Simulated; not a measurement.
## Simulated STM of Pt(110)-(1x2)-Br, longbridge site

Wanted: filled- and empty-state images of Pt(110)-(1x2)-Br, longbridge site.

Program: an electronic-structure code. Level of theory: plane-wave DFT, PBEsol, built-in PAW, in the first sound run; inputs show where later runs differ. Results are calculated unless marked as measured.

## Step 1: The structure

The cell holds 11 atoms: 10 Pt and 1 Br. Cell: a = 7.840 Å, b = 2.772 Å, c = 24.268 Å, α = 90.0°, β = 90.0°, γ = 90.0°. Vacuum lies along c.

## Step 2: Relaxation

The structure is relaxed first, because levels and dipoles at a surface follow the positions of the outer atoms.

input.yaml

```yaml
crystal:
  lattice:
    - [7.84, 0.0, 0.0]
    - [0.0, 2.7718585823, 0.0]
    - [0.0, 0.0, 24.2682878357]
  atoms:
    - { symbol: Pt, position: [0.0, 0.0, 0.3502513262] }
    - { symbol: Pt, position: [0.5, 0.0, 0.3502513262] }
    - { symbol: Pt, position: [0.25, 0.5, 0.4073599818] }
    - { symbol: Pt, position: [0.75, 0.5, 0.4073599818] }
    - { symbol: Pt, position: [0.0, 0.0, 0.4644686374] }
    - { symbol: Pt, position: [0.5, 0.0, 0.4644686374] }
    - { symbol: Pt, position: [0.25, 0.5, 0.5215772929] }
    - { symbol: Pt, position: [0.75, 0.5, 0.5215772929] }
    - { symbol: Pt, position: [0.0, 0.0, 0.5786859485] }
    - { symbol: Pt, position: [0.5, 0.0, 0.5786859485] }
    - { symbol: Br, position: [0.25, 0.0, 0.6497486738] }
kpoints:
  mp_grid: { grid: [4, 10, 1] }
hamiltonian:
  xc: pbesol
scf:
  occupations: { method: fermi_dirac, width: 0.1 }
  convergence: { dr2_threshold: 1.0e-08 }
efield:
  axis: 3
  dipole_correction: true
  ramp_position: 0.97
  ramp_width: 0.06
relax:
  f_tol: 0.015
  max_steps: 90
  constraints: [{ sites: [0, 1, 2, 3] }]
output:
  write_potential: true
  write_density: true
  volumetric_format: npy
```

Launch:

```bash
$ dft run input.yaml --threads 4 --pin off --max-ram 6144MiB --backend cpu --events-out ev --progress --plain --runs-dir out
```

Numbers of over 12 decimals in the logs are rounded to 6 here.

The program printed:

```text
Engine: dft, x86_64-unknown-linux-gnu
Pseudopotentials: kind: paw
Pseudopotential: Pt, paw, valence charge 18, recommended cutoff 420 eV (normal), Pt.paw
Pseudopotential: Br, paw, valence charge 7, recommended cutoff 420 eV (normal), Br.paw
Functional definition: PBEsol
  exchange = pbesol_x
  correlation = pbesol_c
Crystal: 11 atoms, lattice volume = 527.383 Å³
Basis set: ecut = 420 eV, 10343 PW (Γ), exchange–correlation on 108×40×360 points (8 copies of the dense FFT grid, shifted against one another)
Bands: 113, of which v1, the nominal top of the filled ones, is band 94 counted from 1 (93 counted from 0)
Symmetry: 4 space group operations
Space group: Pmm2 (ITA 25), of the structure as read, at distance tolerance 8.1e-5 Å
k-points: 18 of 40
Non-local potential: Pt, projectors of the file, l = 0: 3, l = 1: 2, l = 2: 2, l = 3: 1
Non-local potential: Br, projectors of the file, l = 0: 2, l = 1: 2, l = 2: 2
PAW form: soft (Blöchl's): semilocal exchange-correlation on the pseudo side does not see the compensation charge
PAW frozen core: Pt, regenerated for the run's functional, and the local potential with it (the file was generated under x = pbe(κ = 0.804, μ = 0.219515), c = pbe(β = 0.066725))
PAW frozen core: Br, regenerated for the run's functional, and the local potential with it (the file was generated under x = pbe(κ = 0.804, μ = 0.219515), c = pbe(β = 0.066725))
PAW one-centre angular grid: Pt, 590 points (default); XC on 64 Gauss nodes
PAW one-centre angular grid: Br, 110 points (default); XC on 64 Gauss nodes
Initial density: superposition of atomic densities (neutral atoms: chi_scale 0, normalization atom), corrected by the library's trained network
Initial wavefunctions: pseudopotential atomic-orbital guess
Functional: x = pbesol(κ = 0.804, μ = 0.123457), c = pbesol(β = 0.046)
SCF iter   1: F=—  HF=-126569.719555 eV  |F-HF|=—  |Δ(HF+E_count)|=         —  Δρ=1.23e-2  dr2=9.43e0  ethr=1.77e-3  p=-0.003 e·Å  D=-9.73e-4 V/Å  ΔV_dip=0.02 eV  dr2_dipole=3.29e0  V_vac-E_F(+/−)=5.02/4.99 eV  ⟨swp⟩=8.1  Hψ=9050  notcnv=0  defer=57
efield: sawtooth ramp at fractional position 0.9700 (set: `efield.ramp_position`, or a place that a band, a saddle search or an elastic batch's reference lends), width 0.0600; the density the first Hamiltonian is built on has a dipole p = -0.003 e·Å; the dipole correction subtracts the counter field D = -9.73e-4 V/Å, which shifts the + side's vacuum level by +0.02 eV against the − side's; the planar-averaged density in the ramp window peaks in size at 4.7e-6 e/Å³
preconditioner: auto → LDOS  [metal: Δε(μ)=0.003 eV  Ē_g=7.283 eV  σ=0.100 eV  W_gap=0.01  n_scr=82 (ndim 8)  ℏωp=16.7 eV  f_vac=0.611  D(μ)=16.50/eV (n_scr^D=88)  β→1.0]
SCF iter   2: F=—  HF=-126569.565595 eV  |F-HF|=—  |Δ(HF+E_count)|=   1.54e-1  Δρ=4.87e-3  dr2=1.36e-1  ethr=1.77e-3  p=0.062 e·Å  D=2.12e-2 V/Å  ΔV_dip=-0.51 eV  dr2_dipole=1.26e-2  V_vac-E_F(+/−)=4.89/5.41 eV  ⟨swp⟩=2.1  Hψ=2497  notcnv=0  defer=114
SCF iter   3: F=—  HF=-126569.553716 eV  |F-HF|=—  |Δ(HF+E_count)|=   1.19e-2  Δρ=2.21e-3  dr2=6.55e-2  ethr=7.29e-5  p=0.052 e·Å  D=1.77e-2 V/Å  ΔV_dip=-0.43 eV  dr2_dipole=9.54e-3  V_vac-E_F(+/−)=4.88/5.31 eV  ⟨swp⟩=2.8  Hψ=4289  notcnv=0  defer=114
SCF iter   4: F=—  HF=-126569.547087 eV  |F-HF|=—  |Δ(HF+E_count)|=   6.63e-3  Δρ=7.31e-4  dr2=8.52e-3  ethr=3.50e-5  p=0.056 e·Å  D=1.93e-2 V/Å  ΔV_dip=-0.47 eV  dr2_dipole=1.05e-3  V_vac-E_F(+/−)=4.89/5.36 eV  ⟨swp⟩=2.1  Hψ=2430  notcnv=0  defer=114
SCF iter   5: F=—  HF=-126569.546875 eV  |F-HF|=—  |Δ(HF+E_count)|=   2.12e-4  Δρ=2.89e-4  dr2=1.67e-3  ethr=4.56e-6  p=0.058 e·Å  D=1.98e-2 V/Å  ΔV_dip=-0.48 eV  dr2_dipole=1.30e-5  V_vac-E_F(+/−)=4.90/5.38 eV  ⟨swp⟩=2.3  Hψ=2842  notcnv=0  defer=114
SCF iter   6: F=—  HF=-126569.546811 eV  |F-HF|=—  |Δ(HF+E_count)|=   6.41e-5  Δρ=1.19e-4  dr2=1.96e-4  ethr=8.94e-7  p=0.058 e·Å  D=1.99e-2 V/Å  ΔV_dip=-0.48 eV  dr2_dipole=2.85e-8  V_vac-E_F(+/−)=4.90/5.38 eV  ⟨swp⟩=2.3  Hψ=2777  notcnv=0  defer=114
SCF iter   7: F=—  HF=-126569.546818 eV  |F-HF|=—  |Δ(HF+E_count)|=   6.28e-6  Δρ=5.37e-5  dr2=3.22e-5  ethr=1.05e-7  p=0.058 e·Å  D=2.00e-2 V/Å  ΔV_dip=-0.49 eV  dr2_dipole=7.36e-8  V_vac-E_F(+/−)=4.90/5.39 eV  ⟨swp⟩=2.0  Hψ=2822  notcnv=0  defer=114
SCF iter   8: F=—  HF=-126569.546806 eV  |F-HF|=—  |Δ(HF+E_count)|=   1.10e-5  Δρ=2.25e-5  dr2=6.38e-6  ethr=1.72e-8  p=0.058 e·Å  D=2.01e-2 V/Å  ΔV_dip=-0.49 eV  dr2_dipole=1.27e-8  V_vac-E_F(+/−)=4.90/5.39 eV  ⟨swp⟩=2.0  Hψ=2857  notcnv=0  defer=114
SCF iter   9: F=—  HF=-126569.547414 eV  |F-HF|=—  |Δ(HF+E_count)|=   6.08e-4  Δρ=1.11e-5  dr2=1.77e-6  ethr=3.41e-9  p=0.058 e·Å  D=2.01e-2 V/Å  ΔV_dip=-0.49 eV  dr2_dipole=1.23e-9  V_vac-E_F(+/−)=4.90/5.39 eV  ⟨swp⟩=2.0  Hψ=3028  notcnv=0  defer=112
SCF iter  10: F=—  HF=-126569.547415 eV  |F-HF|=—  |Δ(HF+E_count)|=   4.35e-7  Δρ=4.11e-6  dr2=1.84e-7  ethr=9.47e-10  p=0.058 e·Å  D=2.01e-2 V/Å  ΔV_dip=-0.49 eV  dr2_dipole=8.72e-10  V_vac-E_F(+/−)=4.90/5.39 eV  ⟨swp⟩=2.1  Hψ=2420  notcnv=0  defer=112
SCF iter  11: F=—  HF=-126569.547415 eV  |F-HF|=—  |Δ(HF+E_count)|=   1.00e-7  Δρ=1.64e-6  dr2=3.26e-8  ethr=9.86e-11  p=0.058 e·Å  D=2.01e-2 V/Å  ΔV_dip=-0.49 eV  dr2_dipole=2.40e-14  V_vac-E_F(+/−)=4.90/5.39 eV  ⟨swp⟩=2.1  Hψ=2724  notcnv=0  defer=112
SCF iter  12: F=-126569.547415 eV  HF=-126569.547415 eV  |F-HF|=7.86e-9  |Δ(HF+E_count)|=   1.60e-7  Δρ=5.72e-7  dr2=5.74e-9  ethr=5.35e-12  p=0.058 e·Å  D=2.01e-2 V/Å  ΔV_dip=-0.49 eV  dr2_dipole=9.22e-11  V_vac-E_F(+/−)=4.90/5.39 eV  ⟨swp⟩=10.0  Hψ=13976  notcnv=0
SCF 1 converged in 12 iterations: F = -126569.547415 eV  dr2 = 5.74e-9
  greatest PAW one-centre occupation: 1.000 electrons in one spin orbital (limit 2), on the Pt atom at site 5 (counted from 0), in its partial waves of l = 0
relax step   1: F+E_penalty+E_count = -126569.54741507 eV  Δ(F+E_penalty+E_count) = +0.000e0 eV  max|allowed force component| = 1.247e0 eV/Å  Δτ_max = 0.0000 Å  (12 SCF iters, accepted)
Initial density: handed on by an earlier stage of this run
Initial wavefunctions: those handed on with the density
iter 1 solved again at ethr=7.15e-4 eV; its pass at ethr=3.10e-3 eV (dr2=1.34e0 eV) is discarded
SCF iter   1: F=—  HF=-126569.811950 eV  |F-HF|=—  |Δ(HF+E_count)|=         —  Δρ=9.63e-3  dr2=1.33e0  ethr=7.15e-4  p=0.058 e·Å  D=2.01e-2 V/Å  ΔV_dip=-0.49 eV  dr2_dipole=3.00e-1  V_vac-E_F(+/−)=4.87/5.35 eV  ⟨swp⟩=1.4  Hψ=7504  notcnv=0  defer=110
[...]
SCF iter  10: F=—  HF=-126569.747751 eV  |F-HF|=—  |Δ(HF+E_count)|=   5.90e-8  Δρ=9.49e-7  dr2=1.20e-8  ethr=3.80e-11  p=0.070 e·Å  D=2.42e-2 V/Å  ΔV_dip=-0.59 eV  dr2_dipole=7.58e-11  V_vac-E_F(+/−)=4.77/5.35 eV  ⟨swp⟩=1.7  Hψ=2114  notcnv=0  defer=111
SCF iter  11: F=-126569.747751 eV  HF=-126569.747751 eV  |F-HF|=3.49e-9  |Δ(HF+E_count)|=   1.71e-8  Δρ=3.32e-7  dr2=1.28e-9  ethr=5.35e-12  p=0.070 e·Å  D=2.42e-2 V/Å  ΔV_dip=-0.59 eV  dr2_dipole=5.65e-11  V_vac-E_F(+/−)=4.77/5.35 eV  ⟨swp⟩=9.1  Hψ=12968  notcnv=0
SCF 3 converged in 11 iterations: F = -126569.747751 eV  dr2 = 1.28e-9
relax step   3: F+E_penalty+E_count = -126569.74775075 eV  Δ(F+E_penalty+E_count) = -2.039e-2 eV  max|allowed force component| = 7.035e-2 eV/Å  Δτ_max = 0.0458 Å  (11 SCF iters, accepted)
[...]
relax step   4: F+E_penalty+E_count = -126569.74904608 eV  Δ(F+E_penalty+E_count) = -1.295e-3 eV  max|allowed force component| = 3.488e-2 eV/Å  Δτ_max = 0.0209 Å  (9 SCF iters, accepted)
[...]
relax step   5: F+E_penalty+E_count = -126569.74907240 eV  Δ(F+E_penalty+E_count) = -2.631e-5 eV  max|allowed force component| = 2.594e-2 eV/Å  Δτ_max = 0.0141 Å  (8 SCF iters, accepted)
SCF iter   1: F=—  HF=-126569.748701 eV  |F-HF|=—  |Δ(HF+E_count)|=         —  Δρ=3.41e-4  dr2=7.60e-4  ethr=8.20e-6  p=0.072 e·Å  D=2.48e-2 V/Å  ΔV_dip=-0.60 eV  dr2_dipole=1.60e-4  V_vac-E_F(+/−)=4.76/5.36 eV  ⟨swp⟩=2.1  Hψ=3659  notcnv=0  defer=110
efield: sawtooth ramp at fractional position 0.9700 (set: `efield.ramp_position`, or a place that a band, a saddle search or an elastic batch's reference lends), width 0.0600; the density the first Hamiltonian is built on has a dipole p = 0.072 e·Å; the dipole correction subtracts the counter field D = 2.48e-2 V/Å, which shifts the + side's vacuum level by -0.60 eV against the − side's; the planar-averaged density in the ramp window peaks in size at 1.6e-6 e/Å³
preconditioner: auto → LDOS  [metal: Δε(μ)=0.008 eV  Ē_g=7.359 eV  σ=0.100 eV  W_gap=0.02  n_scr=82 (ndim 8)  ℏωp=16.7 eV  f_vac=0.613  D(μ)=16.93/eV (n_scr^D=98)  β→1.0]
SCF iter   2: F=—  HF=-126569.748639 eV  |F-HF|=—  |Δ(HF+E_count)|=   6.16e-5  Δρ=1.29e-4  dr2=2.04e-4  ethr=4.06e-7  p=0.072 e·Å  D=2.48e-2 V/Å  ΔV_dip=-0.60 eV  dr2_dipole=1.67e-5  V_vac-E_F(+/−)=4.76/5.36 eV  ⟨swp⟩=2.7  Hψ=3670  notcnv=0  defer=111
SCF iter   3: F=—  HF=-126569.748603 eV  |F-HF|=—  |Δ(HF+E_count)|=   3.65e-5  Δρ=6.83e-5  dr2=5.89e-5  ethr=1.09e-7  p=0.072 e·Å  D=2.48e-2 V/Å  ΔV_dip=-0.60 eV  dr2_dipole=5.53e-12  V_vac-E_F(+/−)=4.76/5.36 eV  ⟨swp⟩=2.3  Hψ=3213  notcnv=0  defer=111
SCF iter   4: F=—  HF=-126569.748610 eV  |F-HF|=—  |Δ(HF+E_count)|=   7.14e-6  Δρ=2.15e-5  dr2=3.70e-6  ethr=3.15e-8  p=0.072 e·Å  D=2.48e-2 V/Å  ΔV_dip=-0.60 eV  dr2_dipole=1.55e-8  V_vac-E_F(+/−)=4.76/5.36 eV  ⟨swp⟩=2.3  Hψ=3104  notcnv=0  defer=111
SCF iter   5: F=—  HF=-126569.749202 eV  |F-HF|=—  |Δ(HF+E_count)|=   5.92e-4  Δρ=9.71e-6  dr2=1.28e-6  ethr=1.98e-9  p=0.072 e·Å  D=2.48e-2 V/Å  ΔV_dip=-0.60 eV  dr2_dipole=2.45e-8  V_vac-E_F(+/−)=4.76/5.36 eV  ⟨swp⟩=2.6  Hψ=3880  notcnv=0  defer=111
SCF iter   6: F=—  HF=-126569.749202 eV  |F-HF|=—  |Δ(HF+E_count)|=   2.61e-7  Δρ=5.57e-6  dr2=3.34e-7  ethr=6.82e-10  p=0.072 e·Å  D=2.48e-2 V/Å  ΔV_dip=-0.60 eV  dr2_dipole=1.31e-9  V_vac-E_F(+/−)=4.76/5.36 eV  ⟨swp⟩=2.1  Hψ=2693  notcnv=0  defer=111
SCF iter   7: F=—  HF=-126569.749202 eV  |F-HF|=—  |Δ(HF+E_count)|=   1.48e-7  Δρ=1.90e-6  dr2=4.99e-8  ethr=1.78e-10  p=0.072 e·Å  D=2.48e-2 V/Å  ΔV_dip=-0.60 eV  dr2_dipole=2.89e-10  V_vac-E_F(+/−)=4.76/5.36 eV  ⟨swp⟩=2.2  Hψ=2691  notcnv=0  defer=111
SCF iter   8: F=-126569.749202 eV  HF=-126569.749202 eV  |F-HF|=1.58e-8  |Δ(HF+E_count)|=   4.48e-8  Δρ=5.80e-7  dr2=2.84e-9  ethr=5.35e-12  p=0.072 e·Å  D=2.48e-2 V/Å  ΔV_dip=-0.60 eV  dr2_dipole=4.57e-12  V_vac-E_F(+/−)=4.76/5.36 eV  ⟨swp⟩=8.6  Hψ=14751  notcnv=0
SCF 6 converged in 8 iterations: F = -126569.749202 eV  dr2 = 2.84e-9
relax step   6: F+E_penalty+E_count = -126569.74920234 eV  Δ(F+E_penalty+E_count) = -1.299e-4 eV  max|allowed force component| = 2.613e-3 eV/Å  Δτ_max = 0.0073 Å  (8 SCF iters, accepted)
NSCF: frozen V_eff on 18 k-points
the band table was solved once a step of the walk had ended and its energy, with any forces and stress, was formed, with the checks that follow a solve (11293 applications of the Hamiltonian). They found nothing against the state; the energy, forces and stress were not computed again (output.eigenvalues in the input reference)
SCF converged after 8 iterations
Free energy (F): -126569.749202 eV
Harris-Foulkes:  -126569.749202 eV  (|F-HF|=1.58e-8)
Internal energy: -126569.193592 eV  (E = F + TS)
E sigma→0 (E₀):  -126569.471397 eV
Entropy (-TS):   -0.555610 eV (-50.510 meV/atom)
Fermi energy:    3.515034 eV
Dipole field:    D = 0.024792 V/Å  (p = 0.072257 e·Å, saw-weighted, corrected)
Work function:   Φ+ = 4.7581 eV   Φ− = 5.3598 eV
Levels:          The Fermi level and band energies are counted from a zero that moves with the ramp; work functions are not
--- Per-component energies (eV) ---
  E_band       = -4830.967764
  E_kinetic    = 6500.778861
  E_local      = -301827.584051  (includes V_loc(G=0)·N_el)
  E_nonlocal   = 2105.304168
  E_hartree    = 147212.509437
  E_xc         = -2853.988099
  E_vxc        = -3113.363771  (∫ρ·V_xc dr)
  E_paw        = -95367.896331  (= ΣΔE_a)
  E_vpaw       = -2924.309858  (= ΣTr[D̂ρ^β])
  E_aug_tail   = 0.001878  (compensation charges beyond the density's cutoff)
  E_efield     = 0.000896  (sawtooth field / dipole correction)
  E_vefield    = 3.180235  (∫n·V_field dr)
  E_ewald      = 117658.717568
  E_core_change = 2.962082  (= ΣΔE_core)
  E_smearing   = -0.555610  (= −TS)
  E_closure    = -0.000000  (closes the sum)
  Σ components = -126569.749202   (vs F -126569.749202, Δ=0.00e0)
--- Forces (eV/Å), atoms counted from 1 ---
  atom   1  Pt     0.05744123     0.00000000     1.08094639
  atom   2  Pt    -0.05744123     0.00000000     1.08094639
  atom   3  Pt    -0.00000000     0.00000000    -1.46680977
  atom   4  Pt     0.00000000    -0.00000000    -0.70193964
  atom   5  Pt    -0.00008377    -0.00000000     0.00020361
  atom   6  Pt     0.00008377     0.00000000     0.00020361
  atom   7  Pt    -0.00000000     0.00000000     0.00145000
  atom   8  Pt     0.00000000     0.00000000     0.00261298
  atom   9  Pt     0.00040550    -0.00000000     0.00006770
  atom  10  Pt    -0.00040550     0.00000000     0.00006770
  atom  11  Br    -0.00000000     0.00000000     0.00225409
  max |Σ_I F_I| component: 3.06e-6 eV/Å
--- Band table (eV; the first three rows and the last of 18) ---
  k-point 0: bands = [... 90 lower, 3.1972, 3.2380, 3.2671, 3.3812, 3.4004, 3.4741, 3.5225, 3.7223, ... 15 higher]
  k-point 1: bands = [... 90 lower, 2.9583, 3.1140, 3.1367, 3.3316, 3.3815, 3.5218, 3.5943, 3.7313, ... 15 higher]
  k-point 2: bands = [... 90 lower, 2.8431, 2.8887, 3.1012, 3.1284, 3.3929, 3.6908, 3.7128, 3.9202, ... 15 higher]
  k-point 17: bands = [... 90 lower, 3.7414, 3.7972, 3.9971, 4.0814, 5.3138, 5.3700, 5.6274, 5.7146, ... 15 higher]
--- Relaxed structure (6 steps of the walk, 6 accepted, 0 SCFs on fresh bases) ---
  F+E_penalty+E_count = -126569.74920234 eV   max|allowed force component| = 2.613e-3 eV/Å
  atoms:
    - { symbol: Pt, position: [0.0, 0.0, 0.3502513262] }
    - { symbol: Pt, position: [0.5, 0.0, 0.3502513262] }
    - { symbol: Pt, position: [0.25, 0.500000, 0.407360] }
    - { symbol: Pt, position: [0.75, 0.500000, 0.407360] }
    - { symbol: Pt, position: [-0.00789966, 1.2403202476119316e-18, 0.464505] }
    - { symbol: Pt, position: [0.507900, -1.240320247611931e-18, 0.464505] }
    - { symbol: Pt, position: [0.25, 0.500000, 0.518108] }
    - { symbol: Pt, position: [0.75, 0.500000, 0.531774] }
    - { symbol: Pt, position: [0.013230, -2.0771783120424467e-18, 0.577498] }
    - { symbol: Pt, position: [0.486770, 2.0771783120424444e-18, 0.577498] }
    - { symbol: Br, position: [0.25, 0, 0.647607] }
```

It took 1.9 min on 4 threads of Intel Xeon Platinum 8488C (Sapphire Rapids), shared host; peak memory 1.8 GiB.

This run has no spin polarisation although its electron count is odd.

Step by step:

| step | energy less that of the first step (eV) | largest force component (eV/Å) |
| --- | --- | --- |
| 1 | 0.0000 | 1.2472 |
| 2 | -0.1799 | 0.2614 |
| 3 | -0.2003 | 0.0704 |
| 4 | -0.2016 | 0.0349 |
| 5 | -0.2017 | 0.0259 |
| 6 | -0.2018 | 0.0026 |

Forces are held to the 4 operations that the run works with; a distortion that breaks them can't arise in this run.

The atoms that moved most (Å):

| atom | dx | dy | dz | length |
| --- | --- | --- | --- | --- |
| Pt8 | 0.000 | 0.000 | 0.247 | 0.247 |
| Pt9 | 0.104 | 0.000 | -0.029 | 0.108 |
| Pt10 | -0.104 | 0.000 | -0.029 | 0.108 |
| Pt7 | 0.000 | 0.000 | -0.084 | 0.084 |
| Pt5 | -0.062 | 0.000 | 0.001 | 0.062 |
| Pt6 | 0.062 | 0.000 | 0.001 | 0.062 |
| Br11 | 0.000 | 0.000 | -0.052 | 0.052 |

This step gave:

| Property | Result |
| --- | --- |
| energy at zero smearing | -126569.4714 eV |
| work function, upper face | 4.758 eV |
| work function, lower face | 5.360 eV |
| dipole along the normal | 0.07226 e·Å |
| step between the vacuum levels | -0.6017 eV |

The relaxation took 6 steps and lowered the energy by 0.20 eV; the largest force on the free atoms ends at 0.0026 eV/Å.

The work function of the upper face is 4.76 eV.

(Part 1 of 3 ends here.)

[Logs are printed without paths, hosts, clocks, repeated set-up lines and the standing remarks that a program may print on its own settings, such as how far it seeks lower states.]

[Hosts, paths, dates, database ids (printed as entryN), source tags and the programs' standing remarks are cut or masked in the printed files.]
